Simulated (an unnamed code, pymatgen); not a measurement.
**MgTlBr₃: calculated diffraction lines**

```cif
data_sample
_cell_length_a 5.34800
_cell_length_b 5.34800
_cell_length_c 5.34800
_cell_angle_alpha 90.0000
_cell_angle_beta 90.0000
_cell_angle_gamma 90.0000
_space_group_name_H-M_alt 'Pm-3m'
_space_group_IT_number 221
loop_
_space_group_symop_operation_xyz
  'x,y,z'
  '-x,-y,-z'
  '-y,x,z'
  'y,-x,-z'
  '-x,-y,z'
  'x,y,-z'
  'y,-x,z'
  '-y,x,-z'
  'x,-y,-z'
  '-x,y,z'
  '-y,-x,-z'
  'y,x,z'
  '-x,y,-z'
  'x,-y,z'
  'y,x,-z'
  '-y,-x,z'
  'z,x,y'
  '-z,-x,-y'
  'z,-y,x'
  '-z,y,-x'
  'z,-x,-y'
  '-z,x,y'
  'z,y,-x'
  '-z,-y,x'
  '-z,x,-y'
  'z,-x,y'
  '-z,-y,-x'
  'z,y,x'
  '-z,-x,y'
  'z,x,-y'
  '-z,y,x'
  'z,-y,-x'
  'y,z,x'
  '-y,-z,-x'
  'x,z,-y'
  '-x,-z,y'
  '-y,z,-x'
  'y,-z,x'
  '-x,z,y'
  'x,-z,-y'
  '-y,-z,x'
  'y,z,-x'
  '-x,-z,-y'
  'x,z,y'
  'y,-z,-x'
  '-y,z,x'
  'x,-z,y'
  '-x,z,-y'
loop_
_atom_site_label
_atom_site_type_symbol
_atom_site_fract_x
_atom_site_fract_y
_atom_site_fract_z
_atom_site_occupancy
  Tl1 Tl 0.000000 0.000000 0.000000 1
  Br1 Br 0.500000 0.500000 0.000000 1
  Mg1 Mg 0.500000 0.500000 0.500000 1
```

A made-up structure: cell and coordinates come from a PBE relaxation of a made-up starting structure.

Q: Which lines appear with neutrons of λ = 1.225 Å between 0° and 60°, and how strong are they (lines of intensity 1 or more; no thermal factor)?

```csv
2θ (°),d (Å),I,hkl
13.153,5.3480,3.7,100
18.642,3.7816,17.4,110
22.883,3.0877,81.4,111
26.483,2.6740,97.2,200
29.677,2.3917,3.0,210
32.585,2.1833,11.9,211
37.802,1.8908,100.0,220
40.191,1.7827,2.2,"221, 300"
42.467,1.6912,7.4,310
44.649,1.6125,70.6,311
46.749,1.5438,45.8,222
48.779,1.4833,1.2,320
50.748,1.4293,10.9,321
54.531,1.3370,26.6,400
56.356,1.2971,1.9,"322, 410"
58.144,1.2605,6.5,"411, 330"
59.897,1.2269,43.6,331
```

The strongest lines are 220 at 37.80°, 200 at 26.48° and 111 at 22.88°. These are simulated lines (pymatgen; kinematic powder neutron diffraction, constant wavelength, bound coherent scattering lengths of natural elements, Lorentz factor 1/(sin² θ cos θ), nuclear scattering alone).

Intensity goes as |F|² × multiplicity × Lorentz factor, with F = Σ b exp(−B s²) × Σ exp 2πi(hx + ky + lz) over the elements, s = sin θ/λ (b in fm):

| hkl | s (Å⁻¹) | Tl: b·T × phase sum | Br: b·T × phase sum | Mg: b·T × phase sum | abs F | m | L | I |
| --- | --- | --- | --- | --- | --- | --- | --- | --- |
| 220 | 0.264 | 8.78 × (1.00) | 6.79 × (3.00) | 5.38 × (1.00) | 34.5 | 12 | 10.1 | 100.0 |
| 222 | 0.324 | 8.78 × (1.00) | 6.79 × (3.00) | 5.38 × (1.00) | 34.5 | 8 | 6.9 | 45.8 |
| 310 | 0.296 | 8.78 × (1.00) | 6.79 × (-1.00) | 5.38 × (1.00) | 7.4 | 24 | 8.2 | 7.4 |

For 220, |F| is 100 % of what all atoms in phase would give; for 310 it is 21 %.

Measured cost of the runs behind these results (MgTlBr3), all on 4 threads of Arm Neoverse V2, shared host:

| program | run | level | atoms | k-mesh | cutoff | wall time |
| --- | --- | --- | --- | --- | --- | --- |
| pymatgen | neutron powder pattern | – | – | – | – | 1.2 s |
| unnamed code | cell relaxation | PBE | 5 | 5×5×5 | 420 eV | 1.4 s |

[Logs are printed without paths, hosts, clocks, repeated set-up lines and the standing remarks that a program may print on its own settings, such as how far it seeks lower states.]

[A formula made up here can match a known compound.]
